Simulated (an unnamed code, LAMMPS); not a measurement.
# Li+ BF4- in gamma-butyrolactone and acetonitrile and diethyl carbonate at 480 K (102 atoms): cheaper and dearer calculations compared, part 5 of 5

One fixed geometry of Li+ BF4- in gamma-butyrolactone and acetonitrile and diethyl carbonate at 480 K (102 atoms) is solved on a ladder of settings. A setting counts as converged where the r.m.s. difference of forces stays under 1 % of the r.m.s. force.

unnamed code; Kohn-Sham DFT, PBE+D4, PAW (set soft_2), plane waves.

The cell: 30 C, 12 O, 50 H, 4 N, 1 B, 4 F and 1 Li. The network of contacts between molecules at the start is that of the classical potential that made the cell. The density was typed from a rule of thumb and may lie off the real one at this temperature. Only the Γ point is sampled in the main run, in a cell whose shortest periodic width is 11 Å.

So far. Step 11 (Own harder PAW set (1050 eV)): Forces differ from the reference by 8.8 meV/Å r.m.s., 0.70 % of their size; the gap by +0.0055 eV. It took 62 s and 17 cycles; the reference's time can't be set against it, since the two runs asked for unlike analyses. Step 12 (Functional PBE0+D4): Forces differ from the reference by 353 meV/Å r.m.s., 28 % of their size; the pressure by -2.3 GPa and the gap by +2.8 eV.

## 14. The reference in detail (continued)

Valence density in the ac plane at fractional y = 0.245, with atoms of O and C and H and B and F within 0.2 Å of it. It is the smooth field of the valence electrons, not physical close to the nuclei.

Ten steps, logarithmic in the rise over the least value, from '_' (0 e/Å³) to '@' (11 e/Å³), each cell a mean:
```
..........______..::--==++##%%**--______________::++%%%%##==::
________________..--==--======::..______________::==**##**--..
________________..::--======--::..________________::------..__
__________________..::==##%%##==..____________________________
____________________::==%%@@@@++::______........______________
____________________..--**##**==..__..::----==--..____________
______________________..::--::..__..::==++++++==::..__________
__________________________________..--++****++==--::::--::..__
__________________________________..--==++++++++====++**++--..
__________________________________..::::--==++++++++####**==::
..____________________________________....--==++====++**++==::
::..____________________________________..--====--::--======--
::..____________________________________..::--::....::==++++==
--..______________________________________________..--**####++
--..____________________..::--::::..______________..--##%%%%**
::______________________::==++++==::..______________::++****==
______________________..::==****++==--..______________::::::..
______________________..::==++******++::______________________
______________________..::========++==::________________....__
..______________________..::::::::::..________________::------
::..______________________....______________________::--++**==
--::::....______________..::::..__________________..::==****++
--------::..__________::==**##++::________________::--++++++==
::::----::..______....--**@@@@##--..____________..==**##**==--
```
Columns run along a (10.9 Å), rows up along c (10.9 Å). Atoms in or near the plane, at fractional coordinates: O at (0.87, 0.97), C at (0.68, 0.68), O at (0.92, 0.39), H at (0.57, 0.25), B at (0.36, 0.91), F at (0.43, 0.81), F at (0.45, 0.01).

Mean Löwdin charges: B +0.89, C -0.06, F -0.39, H +0.21, Li +0.77, N -0.22 e (they miss 1.3 % of the electrons, so they add up to more than the cell's charge).

## 15. Structure statistics

Bonds and neighbours are counted at the geometry of the runs.

Density 0.96 g/cm³, 12.76 Å³ an atom.

Pair distribution functions g(r), in bins of 0.2 Å:

```csv
r (Å),total,H-H,H-C,H-O,H-F,H-N,H-B
1.00,2.46,0.00,8.55,0.00,0.00,0.00,0.00
1.20,2.35,0.00,5.90,0.00,0.00,0.00,0.00
1.40,1.30,0.00,0.00,0.00,0.00,0.00,0.00
1.60,0.63,1.04,0.00,0.00,0.00,0.00,0.00
1.80,0.92,3.59,0.00,0.00,0.00,0.00,0.00
2.00,0.94,0.32,2.16,1.45,0.00,0.00,0.00
2.20,1.41,0.67,2.23,2.00,0.00,0.00,0.00
2.40,0.82,1.15,0.38,0.59,0.46,0.00,0.00
2.60,0.70,1.10,0.31,1.12,0.77,1.93,0.00
2.80,0.65,0.63,0.39,2.09,1.00,1.00,0.00
3.00,0.93,1.26,0.84,0.96,1.19,3.16,0.00
3.20,0.84,0.69,0.97,1.51,1.01,2.81,1.99
3.40,0.90,0.68,1.05,0.82,0.92,0.91,1.79
3.60,0.68,0.45,0.74,0.87,0.61,1.21,0.00
3.80,0.83,0.97,0.62,1.13,1.08,0.71,1.46
4.00,0.96,1.14,0.93,0.93,0.64,0.98,1.28
4.20,1.12,1.07,1.00,1.52,0.58,0.74,1.75
4.40,1.05,1.03,1.00,1.07,1.75,0.39,1.62
4.60,0.99,0.78,1.08,0.94,1.34,1.33,1.00
4.80,1.09,1.01,1.19,0.86,0.90,1.35,1.36
5.00,0.98,0.98,1.02,1.04,1.25,0.62,0.00
5.20,1.13,0.98,1.20,1.02,1.04,1.06,1.90
5.40,1.06,1.04,1.15,0.88,1.07,0.62,1.06
```

Bonds by pair of elements; cutoffs follow the first minimum of g(r), held within bounds set by covalent radii, and pairs that aren't listed don't count as bonded:

```csv
pair A-B,cutoff (Å),bonds,mean length (Å),spread (Å),shortest (Å),B about A,A about B
H-C,1.34,50,1.09,0.037,1.01,1,1.67
C-C,1.85,17,1.50,0.044,1.43,1.13,1.13
C-O,1.73,19,1.35,0.097,1.18,0.633,1.58
C-N,1.62,4,1.14,0.021,1.12,0.133,1
O-Li,2.27,2,1.89,0.007,1.89,0.167,2
F-B,1.72,4,1.39,0.028,1.35,1,4
F-Li,2.43,1,2.04,0,2.04,0.25,1
N-Li,2.43,1,2.02,0,2.02,0.25,1
```

How many atoms have how many bonded neighbours:

```csv
element,mean,1,2,3,4
B,4,0,0,0,1
C,3.57,0,4,5,21
F,1.25,3,1,0,0
H,1,50,0,0,0
Li,4,0,0,0,1
N,1.25,3,1,0,0
O,1.75,3,9,0,0
```

Rings of the network by King's shortest-path rule, up to 12 atoms, one path for each pair of neighbours; H, halogens, alkali and alkaline-earth atoms are left out, and the last column divides by all other atoms, bonded or not:

```csv
ring size (atoms),rings,per network atom
5,3,0.064
```

By these cutoffs all B atoms have 4, 70 % of C atoms have 4, 75 % of F atoms have 1 and all H atoms have 1 bonded neighbour. All rings counted have 5 atoms.

Local excerpt of 11 atoms (numbers count through the whole input) about N93, which bears the longest force; x, y, z are measured from there.

```csv
atom,x,y,z,distance (Å),bonds,Löwdin charge (e),Fx,Fy,Fz (eV/Å)
N93,0.00,0.00,0.00,0.00,1,-0.22,0.98,-4.32,2.78
C92,-0.17,0.88,-0.68,1.12,2,0.24,-1.35,3.84,-1.88
C91,-0.53,2.12,-1.32,2.55,4,-0.52,-1.30,-2.35,0.60
H71,2.43,-1.13,-0.07,2.68,1,0.22,0.42,2.49,-0.21
H77,-1.06,-2.42,-0.81,2.76,1,0.26,0.45,0.35,-0.07
H72,1.56,-1.93,1.25,2.78,1,0.23,-0.32,-0.21,0.63
H30,1.89,2.01,1.07,2.96,1,0.20,1.35,-0.50,-0.80
H96,-0.99,2.79,-0.65,3.03,1,0.26,-0.27,1.01,1.05
C65,2.22,-2.03,0.41,3.03,4,-0.08,0.79,-1.75,-1.18
H95,0.33,2.46,-1.75,3.03,1,0.27,2.46,1.68,-1.49
H94,-1.25,1.89,-2.07,3.07,1,0.26,-0.60,-0.06,-1.04
```

The column of bonds counts only the pairs H-C within 1.34 Å, C-C within 1.85 Å, C-O within 1.73 Å, C-N within 1.62 Å, O-Li within 2.27 Å, F-B within 1.72 Å, F-Li within 2.43 Å, N-Li within 2.43 Å; other neighbours, such as metal atoms beside each other in a compound, aren't counted, and periodic images can show an atom twice.

## 16. Outcome

| Property | Result |
| --- | --- |
| free energy per atom | -198.6804 eV/atom |
| pressure | 2.162 GPa |
| r.m.s. force component | 1.252 eV/Å |
| gap (highest filled to lowest empty level) | 4.187 eV |
| wall time of the 8 DFT runs | 7 min |

**Reading.** Tightening the reference moves its forces by 0.43 % with a cutoff of 600 eV and 0.10 % with the k-mesh 2×2×2, within the tolerance. Among the changes of functional, dispersion, potentials or spin set against this reference, functional PBE0+D4 moves the forces most, by 353 meV/Å r.m.s. (28 %). The gap changes by +2.77 eV with PBE0 (besides, the parameters of the dispersion term change with the functional).

In the run with charge -1 (smearing 0.025 eV, spin polarised): the moment of 0.37 μB falls short of a whole electron because smearing spreads the odd electron over both spins. In the reference run: the highest filled and lowest empty levels differ by 4.19 eV (at Γ alone); a semilocal functional tends to put such gaps too low. In a disordered cell it changes from sample to sample and from frame to frame. By these cutoffs all B atoms have 4, 70 % of C atoms have 4, 75 % of F atoms have 1 and all H atoms have 1 bonded neighbour.

What to keep in mind: In the spin-polarised runs the search for a state of lower energy was switched off. The force components of 1.3 eV/Å r.m.s. hold both thermal displacement and the mismatch between the potential that made the cell and DFT, above all in bond lengths inside molecules. The pressure of 2.2 GPa is that of one thermal frame, in which the classical model's bond lengths enter as well as the volume, without the kinetic term and with the strain of bonds inside molecules. Charged cells carry a uniform neutralising background, with no correction for images.

Wall times in the study that this comes from, which may hold more runs than are used here (LiBH50C30N4O12F4, 102 atoms), on shared hosts:

| program | run | level | charge | k-mesh | cutoff | hardware | wall time |
| --- | --- | --- | --- | --- | --- | --- | --- |
| unnamed code | SCF and DOS | PBE+D4 | 0 | 1×1×1 | 420 eV | 4 threads of Arm Neoverse V2 | 14 s |
| unnamed code | SCF and DOS | PBE+D3(BJ) | 0 | 1×1×1 | 420 eV | 4 threads of Arm Neoverse V2 | 12 s |
| unnamed code | SCF and DOS | PBE+D4 | 0 | 1×1×1 | 600 eV | 4 threads of Arm Neoverse V2 | 19 s |
| unnamed code | SCF and DOS | PBE+D4, spin-polarised | -1 | 1×1×1 | 420 eV | 4 threads of Arm Neoverse V2 | 48 s |
| unnamed code | SCF and DOS | PBE+D4 | 0 | 2×2×2 | 420 eV | 4 threads of Arm Neoverse V2 | 94 s |
| unnamed code | SCF and DOS | RPBE+D4 | 0 | 1×1×1 | 420 eV | 4 threads of Arm Neoverse V2 | 13 s |
| unnamed code | SCF and DOS | PBE+D4 | 0 | 1×1×1 | 1050 eV | 4 threads of Arm Neoverse V2 | 62 s |
| unnamed code | SCF and DOS | PBE0+D4 | 0 | 1×1×1 | 420 eV | 4 threads of Arm Neoverse V2 | 2.6 min |

[Logs are printed without paths, hosts, clocks, repeated set-up lines and the standing remarks that a program may print on its own settings, such as how far it seeks lower states.]

[Hosts, paths, dates, database ids (printed as entryN), source tags and the programs' standing remarks are cut or masked in the printed files.]
